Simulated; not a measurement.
# The Ta2NS2 MXene bilayer (AA) between two gates

Aim: screening and gap of the neutral Ta2NS2 MXene bilayer (AA) between oppositely charged gates.

Calculated with an electronic-structure code; plane-wave DFT, PBE-D3(BJ), built-in PAW, in the first sound run; inputs show where later runs differ.

Most raw output is cut from this account.

### Step 1. The structure

The cell holds 10 atoms: 4 S, 4 Ta and 2 N. Its edges and angles: a = 3.155 Å, b = 3.155 Å, c = 61.588 Å, α = 90.0°, β = 90.0°, γ = 120.0°. Regions: layer 1: Ta2NS2 MXene, 5 atoms (2 S, 2 Ta and 1 N); layer 2: Ta2NS2 MXene, 5 atoms (2 S, 2 Ta and 1 N). Vacuum lies along c.

### Step 2. Relaxing the slab

The starting cell is a guess, so the in-plane lattice and the atoms are relaxed first, with the slab cut off from its images along the normal.

input.yaml reads:

```yaml
crystal:
  lattice:
    - [3.15458, 0.0, 0.0]
    - [-1.57729, 2.7319464183, 0.0]
    - [0.0, 0.0, 61.588326208]
  atoms:
    - { symbol: S, position: [0.3333333333, 0.6666666667, 0.3758829217] }
    - { symbol: Ta, position: [0.6666666667, 0.3333333333, 0.4055536149], spin: 1.0 }
    - { symbol: "N", position: [0.0, 0.0, 0.4257638284] }
    - { symbol: Ta, position: [0.3333333333, 0.6666666667, 0.445974042], spin: 1.0 }
    - { symbol: S, position: [0.6666666667, 0.3333333333, 0.4756447351] }
    - { symbol: S, position: [0.3333333333, 0.6666666667, 0.5243552649] }
    - { symbol: Ta, position: [0.6666666667, 0.3333333333, 0.554025958], spin: 1.0 }
    - { symbol: "N", position: [0.0, 0.0, 0.5742361716] }
    - { symbol: Ta, position: [0.3333333333, 0.6666666667, 0.5944463851], spin: 1.0 }
    - { symbol: S, position: [0.6666666667, 0.3333333333, 0.6241170783] }
  periodic: [true, true, false]
magnetization:
  spin_polarized: true
kpoints:
  mp_grid: { grid: [12, 12, 1] }
hamiltonian:
  xc: pbe
  dispersion: d3bj
scf:
  occupations: { method: fermi_dirac, width: 0.05 }
  convergence: { dr2_threshold: 1.0e-09 }
relax:
  f_tol: 0.004
  max_steps: 90
  cell: {}
output:
  write_potential: true
  write_density: true
  volumetric_format: npy
```

The run is started by

```sh
dft run input.yaml --threads 4 --pin off --max-ram 12288MiB --backend cpu --events-out ev --progress --plain --runs-dir out
```

Run time: 4.6 min. Hardware: 4 threads of Arm Neoverse V1, shared host; peak memory 1.8 GiB; 18 min of CPU time.

The steps of the relaxation:

| step | energy less that of the first step (eV) | largest force component (eV/Å) | volume (Å³) |
| --- | --- | --- | --- |
| 1 | 0.0000 | 2.3981 | 530.78 |
| 2 | -1.0591 | 0.9268 | 538.31 |
| 3 | -1.4996 | 0.6989 | 573.35 |
| 4 | -1.5726 | 0.2508 | 571.97 |
| 5 | -1.6065 | 0.1603 | 573.97 |
| 6 | -1.6083 | 0.0210 | 573.98 |
| 7 | -1.6086 | 0.0023 | 573.65 |
| 8* | -1.6272 | 0.0026 | 573.65 |
| 9 | -1.6271 | 0.0073 | 574.40 |
| 10 | -1.6272 | 0.0002 | 574.31 |
| 11* | -1.6273 | 0.0002 | 574.31 |

Relaxation steps marked * repeat the geometry before them on a plane-wave basis chosen anew for their cell, so energy and pressure can jump there.

The run keeps the 12 symmetry operations that it works with, so distortions that break them were not tested.

| cell as run | before | after | change |
| --- | --- | --- | --- |
| a (Å) | 3.155 | 3.281 | +4.0 % |
| b (Å) | 3.155 | 3.281 | +4.0 % |

The atoms that moved most (Å, along periodic axes as changes of fractional coordinates times the final cell, across vacuum about the mean position):

| atom | dx | dy | dz | length |
| --- | --- | --- | --- | --- |
| S1 | 0.000 | 0.000 | 0.747 | 0.747 |
| S10 | 0.000 | 0.000 | -0.747 | 0.747 |
| Ta2 | 0.000 | 0.000 | 0.511 | 0.511 |
| Ta9 | 0.000 | 0.000 | -0.511 | 0.511 |
| N3 | 0.000 | 0.000 | 0.404 | 0.404 |
| N8 | 0.000 | 0.000 | -0.404 | 0.404 |
| Ta7 | 0.000 | 0.000 | -0.299 | 0.299 |
| Ta4 | 0.000 | 0.000 | 0.299 | 0.299 |

This step gave:

| Quantity | Value |
| --- | --- |
| energy at zero smearing | -44119.3401 eV |

The lattice constant a goes from 3.155 to 3.281 Å.

### Step 3. Gated layer, displacement field 0, start network

The slab is cut off from its images along the normal. Two sheets of opposite charge stand for the gates, so the stack stays neutral in a displacement field; barriers ahead of the sheets keep electrons from leaking to them. The uncharged case sets the zero.

The cell differs from the one that the last finished run ended in (c 61.588 → 59.094 Å).

input.yaml reads:

```yaml
crystal:
  lattice:
    - [3.2813843707, 0.0, 0.0]
    - [-1.6406921854, 2.8417622246, 0.0]
    - [0.0, 0.0, 59.0937227347]
  atoms:
    - { symbol: S, position: [0.3333333333, 0.6666666667, 0.3832894418] }
    - { symbol: Ta, position: [0.6666666667, 0.3333333333, 0.4102195289] }
    - { symbol: "N", position: [0.0, 0.0, 0.4294650246] }
    - { symbol: Ta, position: [0.3333333333, 0.6666666667, 0.4487512385] }
    - { symbol: S, position: [0.6666666667, 0.3333333333, 0.4755943751] }
    - { symbol: S, position: [0.3333333333, 0.6666666667, 0.5244056249] }
    - { symbol: Ta, position: [0.6666666667, 0.3333333333, 0.5512487615] }
    - { symbol: "N", position: [0.0, 0.0, 0.5705349754] }
    - { symbol: Ta, position: [0.3333333333, 0.6666666667, 0.5897804711] }
    - { symbol: S, position: [0.6666666667, 0.3333333333, 0.6167105582] }
  periodic: [true, true, false]
  symmetry: { detect: true }
kpoints:
  mp_grid: { grid: [30, 30, 1] }
  band_path:
    path: [[0, 0, 0], [0.5, 0, 0], [0.33333333, 0.33333333, 0], [0, 0, 0]]
    npoints: 16
hamiltonian:
  xc: pbe
  dispersion: d3bj
scf:
  occupations: { method: fermi_dirac, width: 0.05 }
  convergence: { dr2_threshold: 1.0e-10 }
output:
  forces: true
  eigenvalues: true
  dos: { projected: true, e_range: [-3, 3], de: 0.01 }
  write_potential: true
  write_density: true
  volumetric_format: npy
  elf: true
external_charges:
  - { charge: 0, barrier: 10, axis: 3, height: 39.944, sigma: 0.25 }
  - { charge: 0, barrier: 10, axis: 3, height: 19.15, sigma: 0.25 }
```

Elapsed: 2.6 min, on 4 threads; peak memory 2.3 GiB.

This step gave:

| Item | Value |
| --- | --- |
| energy at zero smearing | -44119.3344 eV |
| potential beyond the upper barrier and gate, less the barrier, from the Fermi level | 5.034 eV |

Running mean over a fixed 2.5 Å (it still follows the layers) of the planar mean; beyond a gate it holds the 10 eV model barrier. The electron's electrostatic potential energy less the Fermi level by z:

| z (Å) | electron's electrostatic potential energy less the Fermi level (eV) |
| --- | --- |
| 4 | 15.0 |
| 6 | 15.0 |
| 8 | 15.0 |
| 10 | 15.0 |
| 12 | 15.0 |
| 14 | 15.0 |
| 16 | 15.0 |
| 18 | 14.4 |
| 20 | 6.61 |
| 22 | -1.46 |
| 24 | -11.7 |
| 26 | -12.9 |
| 28 | -6.00 |
| 30 | -0.602 |
| 32 | -11.2 |
| 34 | -13.5 |
| 36 | -8.63 |
| 38 | 3.03 |
| 40 | 10.3 |
| 42 | 15.0 |
| 44 | 15.0 |
| 46 | 15.0 |
| 48 | 15.0 |
| 50 | 15.0 |
| 52 | 15.0 |
| 54 | 15.0 |

The density of states has structure finer than the step of the table below, so its rows give means over 0.1 eV, whole bins alone (the curve runs from -3 to 1.99 eV). Peaks (eV: height): -2.92: 15.7, -2.68: 10.6, 0.89: 6.44, 1.03: 6.88, 1.36: 10.3, 1.57: 10.4, 1.68: 8.37.

The density of states by energy, zero at the Fermi level; means over each step:

energy (eV), density of states (states/eV a cell) and a bar from the least value:
```
     -2.9       11.1 ##############################
     -2.8        7.5 ###################
     -2.7        7.9 ####################
     -2.6        5.8 #############
     -2.5        3.6 #######
     -2.4        4.0 ########
     -2.3        4.7 ##########
     -2.2        4.2 ########
     -2.1        3.5 ######
     -2.0        3.3 ######
     -1.9        2.8 ####
     -1.8        2.8 ####
     -1.7        2.8 ####
     -1.6        2.8 ####
     -1.5        2.9 ####
     -1.4        3.1 #####
     -1.3        3.1 #####
     -1.2        3.3 ######
     -1.1        3.2 ######
     -1.0        1.8 #
     -0.9        1.4 
     -0.8        1.7 #
     -0.7        2.6 ####
     -0.6        2.6 ####
     -0.5        2.5 ###
     -0.4        2.5 ###
     -0.3        2.6 ####
     -0.2        2.8 ####
     -0.1        2.9 ####
      0.0        3.0 #####
      0.1        2.7 ####
      0.2        2.6 ####
      0.3        2.5 ###
      0.4        2.5 ###
      0.5        2.6 ####
      0.6        2.7 ####
      0.7        3.1 #####
      0.8        3.5 ######
      0.9        5.1 ###########
      1.0        5.8 ##############
      1.1        5.5 #############
      1.2        7.2 ##################
      1.3        8.4 #####################
      1.4        9.4 ########################
      1.5        9.1 ########################
      1.6        8.0 ####################
      1.7        7.2 ##################
      1.8        5.0 ###########
      1.9        4.7 ##########
```

Projected DOS per atom over height of the atomic layer and energy from the Fermi level. Layers: S Ta N Ta S S Ta N Ta S from below.

Ten even steps from '_' (0.07 states/eV) to '@' (1.80 states/eV), each cell a mean:
```
__++__++____++__++__
__%%..%%____%%..%%__
__@@::@@____@@::@@__
__##::##____##::##__
__++..++____++..++__
__--__::____::__--__
__::__::____::__::__
__::__::____::__::__
__::__::____::__::__
__::__::____::__::__
__..__::____::__..__
__..__..____..__..__
____________________
__..__..____..__..__
..::__::....::__::..
....__........__....
....__........__....
....__........__....
--..__..----..__..--
--..__..----..__..--
++--__--++++--__--++
@@--..--####--..--@@
```
Columns: height of the atomic layer (Å) from 22.6 to 36.4 (not evenly spaced); rows upwards: energy from the Fermi level (eV) from -2.98 to 1.97.

Electronic bands along the path, in eV, zero at the Fermi level:

| point | band 41 | band 42 | band 43 | band 44 | band 45 | band 46 | band 47 | band 48 |
| --- | --- | --- | --- | --- | --- | --- | --- | --- |
| Γ | -1.17 | -1.17 | -1.12 | -1.12 | -0.42 | -0.31 | 0.62 | 0.76 |
| halfway | -2.27 | -2.07 | 0.22 | 0.25 | 0.50 | 0.66 | 1.20 | 1.25 |
| M | -2.48 | -2.39 | 0.85 | 0.97 | 1.64 | 1.66 | 1.72 | 1.77 |
| halfway | -1.53 | -1.49 | 0.95 | 1.01 | 1.14 | 1.16 | 1.74 | 1.82 |
| K | -0.18 | -0.18 | -0.17 | -0.17 | 0.37 | 0.59 | 2.53 | 2.53 |
| halfway | -1.31 | -0.99 | -0.77 | -0.75 | 1.36 | 1.38 | 1.79 | 2.03 |
| Γ | -1.17 | -1.17 | -1.12 | -1.12 | -0.42 | -0.31 | 0.62 | 0.76 |

Electrostatic potential energy in the ca plane at fractional y = 0.333, with atoms of Ta and S within 0.2 Å of it. With pseudopotentials it is smooth inside the atoms' cores, unlike the true potential.

Ten even steps from '0' (-45 eV) to '9' (10 eV), each cell a mean:
```
99999999999888888777765312466666664457777777
99999999999888888877763000156776630015778777
99999999999888888877751000046777610103778777
99999999999888888877762000046777620104778777
99999999999888888877764100356666652136777777
99999999999888888777666544566655666667777776
99999999999888888776666666666544567777877766
99999999999888888776567766666533567777877765
99999999999888888776666655666544567777777766
```
Columns run along c (16.0 Å, from fractional 0.26 to 0.53 of the cell; values clipped at the 3rd and 97th percentile), rows up along a (3.3 Å). Atoms in or near the plane, at fractional coordinates: Ta at (0.41, 0.67), S at (0.48, 0.67).

Valence density in the ca plane at fractional y = 0.333, with atoms of Ta and S within 0.2 Å of it. It is the smooth field of the valence electrons, not physical close to the nuclei.

Ten steps, logarithmic in the rise over the least value, from '0' (0.0 e/Å³) to '9' (4.2 e/Å³), each cell a mean:
```
00000000000000000123445677644444456654212234
00000000000000000112347999854334567676421223
00000000000000000012347999954334566566421123
00000000000000000012347999854334566676421123
00000000000000000123446898744444566665321234
00000000000000001234454565544444455543212344
00000000000000001245554444455565444332112455
00000000000000001245554434555566543321112455
00000000000000001234554444455555444432112345
```
Columns run along c (16.0 Å, from fractional 0.26 to 0.53 of the cell), rows up along a (3.3 Å). Atoms in or near the plane, at fractional coordinates: Ta at (0.41, 0.67), S at (0.48, 0.67).

ELF in the ca plane at fractional y = 0.333, with atoms of Ta and S within 0.2 Å of it. It is the smooth field of the valence electrons, not physical close to the nuclei.

Values, 5 rows by 16 columns, each cell a mean:
```
0.00 0.00 0.00 0.00 0.00 0.02 0.19 0.38 0.44 0.42 0.25 0.33 0.75 0.80 0.15 0.35
0.00 0.00 0.00 0.00 0.00 0.00 0.03 0.13 0.49 0.49 0.24 0.46 0.38 0.76 0.25 0.09
0.00 0.00 0.00 0.00 0.00 0.02 0.20 0.37 0.46 0.43 0.24 0.33 0.74 0.81 0.16 0.34
0.00 0.00 0.00 0.00 0.00 0.13 0.60 0.73 0.34 0.31 0.31 0.22 0.41 0.29 0.23 0.72
0.00 0.00 0.00 0.00 0.00 0.13 0.61 0.74 0.34 0.32 0.31 0.20 0.38 0.26 0.23 0.74
```
Columns run along c (16.0 Å, from fractional 0.26 to 0.53 of the cell), rows up along a (3.3 Å). Atoms in or near the plane, at fractional coordinates: Ta at (0.41, 0.67), S at (0.48, 0.67).

There is no gap.

### Step 4. Gated layer, displacement field 0.543 V/nm

Edit input.yaml of step 3 so:

```diff
@@ -32,3 +32,2 @@
   eigenvalues: true
-  dos: { projected: true, e_range: [-3, 3], de: 0.01 }
   write_potential: true
@@ -36,5 +35,6 @@
   volumetric_format: npy
-  elf: true
 external_charges:
   - { charge: 0, barrier: 10, axis: 3, height: 39.944, sigma: 0.25 }
+  - { charge: -0.002797, axis: 3, height: 41.444, sigma: 0.5 }
   - { charge: 0, barrier: 10, axis: 3, height: 19.15, sigma: 0.25 }
+  - { charge: 0.002797, axis: 3, height: 17.65, sigma: 0.5 }
```

Wall time 2.8 min (4 threads); peak memory 2.1 GiB; 11 min of CPU time.

Numbers from this step:

| Property | Result |
| --- | --- |
| energy at zero smearing | -44119.3339 eV |
| potential beyond the upper barrier and gate, less the barrier, from the Fermi level | 5.256 eV |

The electronic bands at the labelled points (eV, zero at the Fermi level):

(Unchanged from step 3.)

There is no gap.

Of the bands kept, 4 cross the Fermi level on this path.

### Step 5. Gated layer, displacement field 1.09 V/nm

Edit input.yaml of step 4 so:

```diff
@@ -37,4 +37,4 @@
   - { charge: 0, barrier: 10, axis: 3, height: 39.944, sigma: 0.25 }
-  - { charge: -0.002797, axis: 3, height: 41.444, sigma: 0.5 }
+  - { charge: -0.005595, axis: 3, height: 41.444, sigma: 0.5 }
   - { charge: 0, barrier: 10, axis: 3, height: 19.15, sigma: 0.25 }
-  - { charge: 0.002797, axis: 3, height: 17.65, sigma: 0.5 }
+  - { charge: 0.005595, axis: 3, height: 17.65, sigma: 0.5 }
```

Wall time 2.8 min (4 threads); peak memory 2.1 GiB; 11 min of CPU time.

Electronic bands along the path, in eV, zero at the Fermi level:

| point | band 41 | band 42 | band 43 | band 44 | band 45 | band 46 | band 47 | band 48 |
| --- | --- | --- | --- | --- | --- | --- | --- | --- |
| Γ | -1.18 | -1.18 | -1.12 | -1.12 | -0.42 | -0.31 | 0.62 | 0.76 |
| halfway | -2.27 | -2.07 | 0.22 | 0.25 | 0.50 | 0.66 | 1.20 | 1.25 |
| M | -2.48 | -2.39 | 0.85 | 0.97 | 1.64 | 1.66 | 1.72 | 1.77 |
| halfway | -1.53 | -1.49 | 0.95 | 1.01 | 1.14 | 1.16 | 1.74 | 1.82 |
| K | -0.19 | -0.18 | -0.17 | -0.16 | 0.37 | 0.59 | 2.53 | 2.53 |
| halfway | -1.31 | -0.99 | -0.77 | -0.75 | 1.36 | 1.38 | 1.79 | 2.03 |
| Γ | -1.18 | -1.18 | -1.12 | -1.12 | -0.42 | -0.31 | 0.62 | 0.76 |

There is no gap.

Of the bands kept, 4 cross the Fermi level on this path.

### Step 6. Gated layer, displacement field 2.17 V/nm

Edit input.yaml of step 5 so:

```diff
@@ -32,2 +32,3 @@
   eigenvalues: true
+  dos: { projected: true, e_range: [-3, 3], de: 0.01 }
   write_potential: true
@@ -35,6 +36,7 @@
   volumetric_format: npy
+  elf: true
 external_charges:
   - { charge: 0, barrier: 10, axis: 3, height: 39.944, sigma: 0.25 }
-  - { charge: -0.005595, axis: 3, height: 41.444, sigma: 0.5 }
+  - { charge: -0.01119, axis: 3, height: 41.444, sigma: 0.5 }
   - { charge: 0, barrier: 10, axis: 3, height: 19.15, sigma: 0.25 }
-  - { charge: 0.005595, axis: 3, height: 17.65, sigma: 0.5 }
+  - { charge: 0.01119, axis: 3, height: 17.65, sigma: 0.5 }
```

Elapsed: 2.9 min, on 4 threads; peak memory 2.2 GiB.

The density of states has structure finer than the step of the table below, so its rows give means over 0.1 eV, whole bins alone (the curve runs from -3 to 1.99 eV). Peaks (eV: height): -2.92: 15.3, -2.68: 10.6, 0.89: 6.44, 1.03: 6.93, 1.36: 10.5, 1.57: 10.2, 1.68: 8.38.

Table of density of states by energy, zero at the Fermi level; means over each step:

| energy (eV) | density of states (states/eV a cell) |
| --- | --- |
| -2.9 | 10.9 |
| -2.8 | 7.57 |
| -2.7 | 7.72 |
| -2.6 | 5.86 |
| -2.5 | 3.59 |
| -2.4 | 4.01 |
| -2.3 | 4.68 |
| -2.2 | 4.16 |
| -2.1 | 3.45 |
| -2.0 | 3.35 |
| -1.9 | 2.84 |
| -1.8 | 2.81 |
| -1.7 | 2.80 |
| -1.6 | 2.83 |
| -1.5 | 2.85 |
| -1.4 | 3.09 |
| -1.3 | 3.05 |
| -1.2 | 3.27 |
| -1.1 | 3.23 |
| -1.0 | 1.81 |
| -0.9 | 1.43 |
| -0.8 | 1.70 |
| -0.7 | 2.58 |
| -0.6 | 2.66 |
| -0.5 | 2.46 |
| -0.4 | 2.54 |
| -0.3 | 2.62 |
| -0.2 | 2.80 |
| -0.1 | 2.86 |
| 0.0 | 3.04 |
| 0.1 | 2.70 |
| 0.2 | 2.57 |
| 0.3 | 2.52 |
| 0.4 | 2.54 |
| 0.5 | 2.63 |
| 0.6 | 2.72 |
| 0.7 | 3.10 |
| 0.8 | 3.50 |
| 0.9 | 5.13 |
| 1.0 | 5.82 |
| 1.1 | 5.51 |
| 1.2 | 7.21 |
| 1.3 | 8.34 |
| 1.4 | 9.36 |
| 1.5 | 9.13 |
| 1.6 | 7.99 |
| 1.7 | 7.21 |
| 1.8 | 5.03 |
| 1.9 | 4.75 |

There is no gap.

### Step 7. Gated layer, displacement field 4.34 V/nm

Edit input.yaml of step 6 so:

```diff
@@ -39,4 +39,4 @@
   - { charge: 0, barrier: 10, axis: 3, height: 39.944, sigma: 0.25 }
-  - { charge: -0.01119, axis: 3, height: 41.444, sigma: 0.5 }
+  - { charge: -0.02238, axis: 3, height: 41.444, sigma: 0.5 }
   - { charge: 0, barrier: 10, axis: 3, height: 19.15, sigma: 0.25 }
-  - { charge: 0.01119, axis: 3, height: 17.65, sigma: 0.5 }
+  - { charge: 0.02238, axis: 3, height: 17.65, sigma: 0.5 }
```

The job ended after 3 min (4 threads; peak memory 2.2 GiB; 12 min of CPU time).

There is no gap.

(Part 1 of 2 ends here.)

[Logs are printed without paths, hosts, clocks, repeated set-up lines and the standing remarks that a program may print on its own settings, such as how far it seeks lower states.]

[Hosts, paths, dates, database ids (printed as entryN), source tags and the programs' standing remarks are cut or masked in the printed files.]

[Maps of the electrostatic potential energy from the program leave out the sawtooth potential of an applied field or a dipole correction, so their vacuum need not be flat; planar profiles and work functions include it.]
